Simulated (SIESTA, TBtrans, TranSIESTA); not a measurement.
# Transport through two K(100) faces with their outer planes 2.6 Å apart, first of a series

How does the conductance change along a series of junctions, the first being two K(100) faces with their outer planes 2.6 Å apart? The current runs along the third cell vector; the first and last atoms are layers of the leads.

Program: SIESTA 5.4.2 and TBtrans 5.4.2. Level of theory: LDA, numerical atomic orbitals (DZP), PseudoDojo norm-conserving files converted to PSML; Green functions with half-infinite leads, in the first sound run; inputs show where later runs differ. Results are calculated unless marked as measured.

## Step 1: The starting structure

The cell holds 12 atoms: 12 K. Cell: a = 5.280 Å, b = 5.280 Å, c = 31.640 Å, α = 90.0°, β = 90.0°, γ = 90.0°. Regions: left electrode layer, 4 atoms (4 K); scattering region, 4 atoms (4 K); right electrode layer, 4 atoms (4 K). The structure's axis is c.

As a file:

```xyz
12
Lattice="5.2800 0.0000 0.0000 0.0000 5.2800 0.0000 0.0000 0.0000 31.6400" Properties=species:S:1:pos:R:3 pbc="T T T"
K     0.0000    0.0000    1.3200
K     2.6400    2.6400    3.9600
K     0.0000    0.0000    6.6000
K     2.6400    2.6400    9.2400
K     0.0000    0.0000   11.8800
K     2.6400    2.6400   14.5200
K     0.0000    0.0000   17.1200
K     2.6400    2.6400   19.7600
K     0.0000    0.0000   22.4000
K     2.6400    2.6400   25.0400
K     0.0000    0.0000   27.6800
K     2.6400    2.6400   30.3200
```

## Step 2: The electrode

The half-infinite leads enter through self-energies, which come from the Hamiltonian of one bulk principal layer. This run also gives the lead's Fermi level, to which the junction is matched.

Contents of ELEC.fdf:

```
SystemLabel ELEC
NumberOfAtoms 4
NumberOfSpecies 1
%block ChemicalSpeciesLabel
  1 19 K
%endblock ChemicalSpeciesLabel
LatticeConstant 1.0 Ang
%block LatticeVectors
  5.280000 0.000000 0.000000
  0.000000 5.280000 0.000000
  0.000000 0.000000 10.560000
%endblock LatticeVectors
AtomicCoordinatesFormat Ang
%block AtomicCoordinatesAndAtomicSpecies
  0.000000 0.000000 1.320000 1
  2.640000 2.640000 3.960000 1
  0.000000 0.000000 6.600000 1
  2.640000 2.640000 9.240000 1
%endblock AtomicCoordinatesAndAtomicSpecies
XC.Functional LDA
XC.Authors PW92
PAO.BasisSize DZP
PAO.EnergyShift 0.01 Ry
PAO.SplitNorm 0.15
Mesh.Cutoff 300 Ry
ElectronicTemperature 300 K
Spin non-polarized
MaxSCFIterations 200
SCF.MustConverge true
SCF.DM.Tolerance 0.0001
SCF.H.Tolerance 0.001 eV
SCF.Mixer.Method Pulay
SCF.Mixer.Weight 0.05
SCF.Mixer.History 10
WriteMullikenPop 1
%block kgrid.MonkhorstPack
  6 0 0 0.0
  0 6 0 0.0
  0 0 10 0.0
%endblock kgrid.MonkhorstPack
Diag.ParallelOverK true
TS.HS.Save true
```

On the command line:

```bash
> OMP_NUM_THREADS=1 mpirun -n 2 siesta ELEC.fdf > s0.lead.out
```

Log:

```text
[set-up: chosen lines alone; mixer, timer, moment and ruler lines and repeats of a warning are left out throughout]
                           *  WELCOME TO SIESTA  *
reinit: Reading from file ELEC.fdf
reinit: System Label: ELEC
Semicore shell(s) with  8 electrons included in the valence for K
%block PAO.Basis                 # Define Basis set
# WARNING: This information might be incomplete!
K                     4                    # Species label, number of l-shells
 n=3   0   1                         # n, l, Nzeta
   3.490
   1.000
 n=4   0   2                         # n, l, Nzeta
   9.873      7.610
   1.000      1.000
 n=3   1   1                         # n, l, Nzeta
   4.081
   1.000
 n=4   1   1                         # n, l, Nzeta
   9.873
   1.000
%endblock PAO.Basis
siesta: System type = bulk
initatomlists: Number of atoms, orbitals, and projectors:      4    36    72
redata: Spin configuration                          = none
redata: Mesh Cutoff                                 =   300.0000 Ry
redata: Max. number of SCF Iter                     =      200
Total number of electrons:    36.000000
siesta: k-grid: Number of k-points = 204
Attempting to read DM from file... Failed...
InitMesh: MESH = 60 x 60 x 120 = 432000
InitMesh: Mesh cutoff (required, used) =   300.000   356.892 Ry
[...]
iscf     Eharris(eV)        E_KS(eV)     FreeEng(eV)     dDmax    Ef(eV) dHmax(eV)
   scf:    1    -3255.384626    -3253.741710    -3253.748200  0.527597 -2.687076  2.157234
   scf:    2    -3253.801392    -3253.771674    -3253.778167  0.005604 -2.694507  2.015273
   scf:    3    -3254.121102    -3253.967187    -3253.973701  0.074481 -2.795953  0.041240
   scf:    4    -3253.953303    -3253.961031    -3253.967550  0.014924 -2.819245  0.375851
   scf:    5    -3253.972179    -3253.967254    -3253.973772  0.013415 -2.802688  0.000472
mix: Pulay -- inversion failed, > SVD [rank/size] 2 / 4
   scf:    6    -3253.967254    -3253.967254    -3253.973772  0.000017 -2.802667  0.000012
SCF Convergence by DM+H criterion
max |DM_out - DM_in|         :     0.0000166448
max |H_out - H_in|      (eV) :     0.0000124546
SCF cycle converged after 6 iterations
[...]
siesta: E_KS(eV) =            -3253.9673
[...]
Max    0.000000    constrained
[...]
siesta: Final energy (eV):
siesta:  Band Struct. =    -736.843022
siesta:       Kinetic =    1107.554274
siesta:       Hartree =    1031.928202
siesta:         Edftu =       0.000000
siesta:       Eso     =       0.000000
siesta:    Ext. field =       0.000000
siesta:         Exch. =    -599.091268
siesta:         Corr. =     -70.561096
siesta:     Bulk bias =       0.000000
siesta:   Exch.-corr. =    -669.652363
siesta:  Ion-electron =   -3277.859697
siesta:       Ion-ion =   -1445.937670
siesta:       Ekinion =       0.000000
siesta: D3 dispersion =       0.000000
siesta:         Total =   -3253.967254
siesta:         Fermi =      -2.802667
[...]
WARNING: BASIS_ENTHALPY and BASIS_HARRIS_ENTHALPY files are deprecated. They will be removed in future releases.
[...]
Mulliken Atomic Populations:
Atom #   charge [q] valence [e]  Species
     1    -0.000000    9.000000  K
     2     0.000000    9.000000  K
     3    -0.000000    9.000000  K
     4     0.000000    9.000000  K
--------------------
 Total    -0.000000
[...]
Job completed
Job completed
```

Wall time 5.8 s (2 MPI ranks of Arm Neoverse V1, shared host); peak memory 0.46 GiB.

Numbers from this step:

```
free energy                                    : -3253.9738 eV
Fermi energy                                   : -2.803 eV
orbitals                                       : 36
largest coupling past the next principal layer : 0 eV
```

SIESTA lists orbital radii in bohr. The longest on the lead's atoms, 9.87 bohr, is 5.22 Å, so two such orbitals overlap up to 10.45 Å; the nearest atoms of layers two apart are 13.72 Å apart. The projectors of the pseudopotentials let the Hamiltonian reach a little farther than the overlap.

A principal layer may touch only the next one. The stored Hamiltonian has no element past the next layer.

## Step 3: Self-consistent junction, 0 V, case gap 2.6 Å

This step: LDA, numerical atomic orbitals (DZP), PseudoDojo norm-conserving files converted to PSML; periodic run of the junction (SIESTA 5.4.2).

The junction runs as a periodic cell, and its Hamiltonian is saved for the transmission.

Contents of DEV.fdf:

```
SystemLabel DEV
NumberOfAtoms 12
NumberOfSpecies 1
%block ChemicalSpeciesLabel
  1 19 K
%endblock ChemicalSpeciesLabel
LatticeConstant 1.0 Ang
%block LatticeVectors
  5.280000 0.000000 0.000000
  0.000000 5.280000 0.000000
  0.000000 0.000000 31.640000
%endblock LatticeVectors
AtomicCoordinatesFormat Ang
%block AtomicCoordinatesAndAtomicSpecies
  0.000000 0.000000 1.320000 1
  2.640000 2.640000 3.960000 1
  0.000000 0.000000 6.600000 1
  2.640000 2.640000 9.240000 1
  0.000000 0.000000 11.880000 1
  2.640000 2.640000 14.520000 1
  0.000000 0.000000 17.120000 1
  2.640000 2.640000 19.760000 1
  0.000000 0.000000 22.400000 1
  2.640000 2.640000 25.040000 1
  0.000000 0.000000 27.680000 1
  2.640000 2.640000 30.320000 1
%endblock AtomicCoordinatesAndAtomicSpecies
XC.Functional LDA
XC.Authors PW92
PAO.BasisSize DZP
PAO.EnergyShift 0.01 Ry
PAO.SplitNorm 0.15
Mesh.Cutoff 300 Ry
ElectronicTemperature 300 K
Spin non-polarized
MaxSCFIterations 200
SCF.MustConverge true
SCF.DM.Tolerance 0.0001
SCF.H.Tolerance 0.001 eV
SCF.Mixer.Method Pulay
SCF.Mixer.Weight 0.05
SCF.Mixer.History 10
WriteMullikenPop 1
%block kgrid.MonkhorstPack
  6 0 0 0.0
  0 6 0 0.0
  0 0 2 0.0
%endblock kgrid.MonkhorstPack
%block TS.Elecs
  Left
  Right
%endblock TS.Elecs
%block TS.Elec.Left
  HS ELEC.TSHS
  chemical-potential Left
  semi-inf-direction -A3
  electrode-position 1
  bulk true
  Eta 0.0001 eV
  Out-of-core true
  tbt.Out-of-core false
%endblock TS.Elec.Left
%block TS.Elec.Right
  HS ELEC.TSHS
  chemical-potential Right
  semi-inf-direction +A3
  electrode-position end -1
  bulk true
  Eta 0.0001 eV
  Out-of-core true
  tbt.Out-of-core false
%endblock TS.Elec.Right
%block TS.ChemPots
  Left
  Right
%endblock TS.ChemPots
%block TS.ChemPot.Left
  mu V/2
  contour.eq
    begin
      C-Left
      T-Left
    end
%endblock TS.ChemPot.Left
%block TS.Contour.C-Left
  part circle
  from -60.0 eV + V/2 to -10 kT + V/2
  points 40
  method g-legendre
%endblock TS.Contour.C-Left
%block TS.Contour.T-Left
  part tail
  from prev to inf
  points 10
  method g-fermi
%endblock TS.Contour.T-Left
%block TS.ChemPot.Right
  mu -V/2
  contour.eq
    begin
      C-Right
      T-Right
    end
%endblock TS.ChemPot.Right
%block TS.Contour.C-Right
  part circle
  from -60.0 eV - V/2 to -10 kT - V/2
  points 40
  method g-legendre
%endblock TS.Contour.C-Right
%block TS.Contour.T-Right
  part tail
  from prev to inf
  points 10
  method g-fermi
%endblock TS.Contour.T-Right
TS.Elecs.Neglect.Principal true
TS.Contours.Eq.Pole 2.5 eV
%block TS.Contours.nEq
  neq
%endblock TS.Contours.nEq
%block TS.Contour.nEq.neq
  part line
  from -|V|/2 - 5 kT to |V|/2 + 5 kT
  delta 0.02 eV
  method mid-rule
%endblock TS.Contour.nEq.neq
Diag.ParallelOverK true
SaveElectrostaticPotential true
DM.UseSaveDM true
SolutionMethod diagon
TS.HS.Save true
```

On the command line:

```bash
> OMP_NUM_THREADS=1 mpirun -n 2 siesta DEV.fdf > s0.scf0.out
```

Log:

```text
[set-up: chosen lines alone; mixer, timer, moment and ruler lines and repeats of a warning are left out throughout]
                           *  WELCOME TO SIESTA  *
reinit: Reading from file DEV.fdf
reinit: System Label: DEV
Semicore shell(s) with  8 electrons included in the valence for K
# WARNING: This information might be incomplete!
siesta: System type = bulk
initatomlists: Number of atoms, orbitals, and projectors:     12   108   216
redata: Spin configuration                          = none
redata: Mesh Cutoff                                 =   300.0000 Ry
redata: Max. number of SCF Iter                     =      200
Total number of electrons:   108.000000
siesta: k-grid: Number of k-points = 46
Attempting to read DM from file... Failed...
InitMesh: MESH = 60 x 60 x 360 = 1296000
InitMesh: Mesh cutoff (required, used) =   300.000   356.892 Ry
[...]
iscf     Eharris(eV)        E_KS(eV)     FreeEng(eV)     dDmax    Ef(eV) dHmax(eV)
   scf:    1    -9766.074664    -9761.206352    -9761.232398  0.527579 -2.673160  2.195034
   scf:    2    -9761.384526    -9761.296169    -9761.322219  0.005682 -2.680607  2.077905
   scf:    3    -9761.875711    -9761.617962    -9761.644081  0.030964 -2.719044  2.167548
   scf:    4    -9762.062853    -9761.882907    -9761.908999  0.045905 -2.782243  0.069847
   scf:    5    -9761.883256    -9761.883203    -9761.909292  0.002231 -2.785601  0.018620
   scf:    6    -9761.873057    -9761.878732    -9761.904825  0.007401 -2.777815  0.190403
   scf:    7    -9761.882725    -9761.881889    -9761.907988  0.010424 -2.793463  0.105431
   scf:    8    -9761.884387    -9761.883271    -9761.909370  0.003513 -2.789085  0.005261
   scf:    9    -9761.883269    -9761.883271    -9761.909371  0.000350 -2.788656  0.005079
   scf:   10    -9761.883277    -9761.883274    -9761.909374  0.000210 -2.788934  0.001002
   scf:   11    -9761.883275    -9761.883275    -9761.909374  0.000017 -2.788913  0.000536
SCF Convergence by DM+H criterion
max |DM_out - DM_in|         :     0.0000169689
max |H_out - H_in|      (eV) :     0.0005361436
SCF cycle converged after 11 iterations
[...]
siesta: E_KS(eV) =            -9761.8833
[...]
Max    0.008833    constrained
[...]
siesta: Final energy (eV):
siesta:  Band Struct. =   -2210.492483
siesta:       Kinetic =    3322.734961
siesta:       Hartree =    3094.530819
siesta:         Edftu =       0.000000
siesta:       Eso     =       0.000000
siesta:    Ext. field =       0.000000
siesta:         Exch. =   -1797.298667
siesta:         Corr. =    -211.686736
siesta:     Bulk bias =       0.000000
siesta:   Exch.-corr. =   -2008.985403
siesta:  Ion-electron =   -9831.070428
siesta:       Ion-ion =   -4339.093224
siesta:       Ekinion =       0.000000
siesta: D3 dispersion =       0.000000
siesta:         Total =   -9761.883275
siesta:         Fermi =      -2.788913
[...]
WARNING: BASIS_ENTHALPY and BASIS_HARRIS_ENTHALPY files are deprecated. They will be removed in future releases.
[...]
Mulliken Atomic Populations:
Atom #   charge [q] valence [e]  Species
     1     0.000017    8.999983  K
     2     0.000085    8.999915  K
     3    -0.000066    9.000066  K
     4    -0.000047    9.000047  K
     5     0.000088    8.999912  K
     6    -0.000075    9.000075  K
     7    -0.000076    9.000076  K
     8     0.000088    8.999912  K
     9    -0.000048    9.000048  K
    10    -0.000068    9.000068  K
    11     0.000085    8.999915  K
    12     0.000017    8.999983  K
--------------------
 Total     0.000000
[...]
Job completed
Job completed
```

Run time: 21 s. Hardware: 2 MPI ranks; peak memory 0.71 GiB.

Numbers from this step:

```
free energy  : -9761.9094 eV
Fermi energy : -2.789 eV
orbitals     : 108
lead step    : -0.01458 eV
```

This run is periodic; the leads' self-energies come in only at the next step. Counted from each run's Fermi level, the end layer's on-site energies lie 0.015 eV from those of the bulk electrode, a small step on average.

(Part 1 of 3 ends here.)

[Logs are printed without paths, hosts, clocks, repeated set-up lines and the standing remarks that a program may print on its own settings, such as how far it seeks lower states.]

[Hosts, paths, dates, database ids (printed as entryN), source tags and the programs' standing remarks are cut or masked in the printed files.]

[The hand estimate by Mott's formula is printed only where it lies within 25 % of the full integral.]
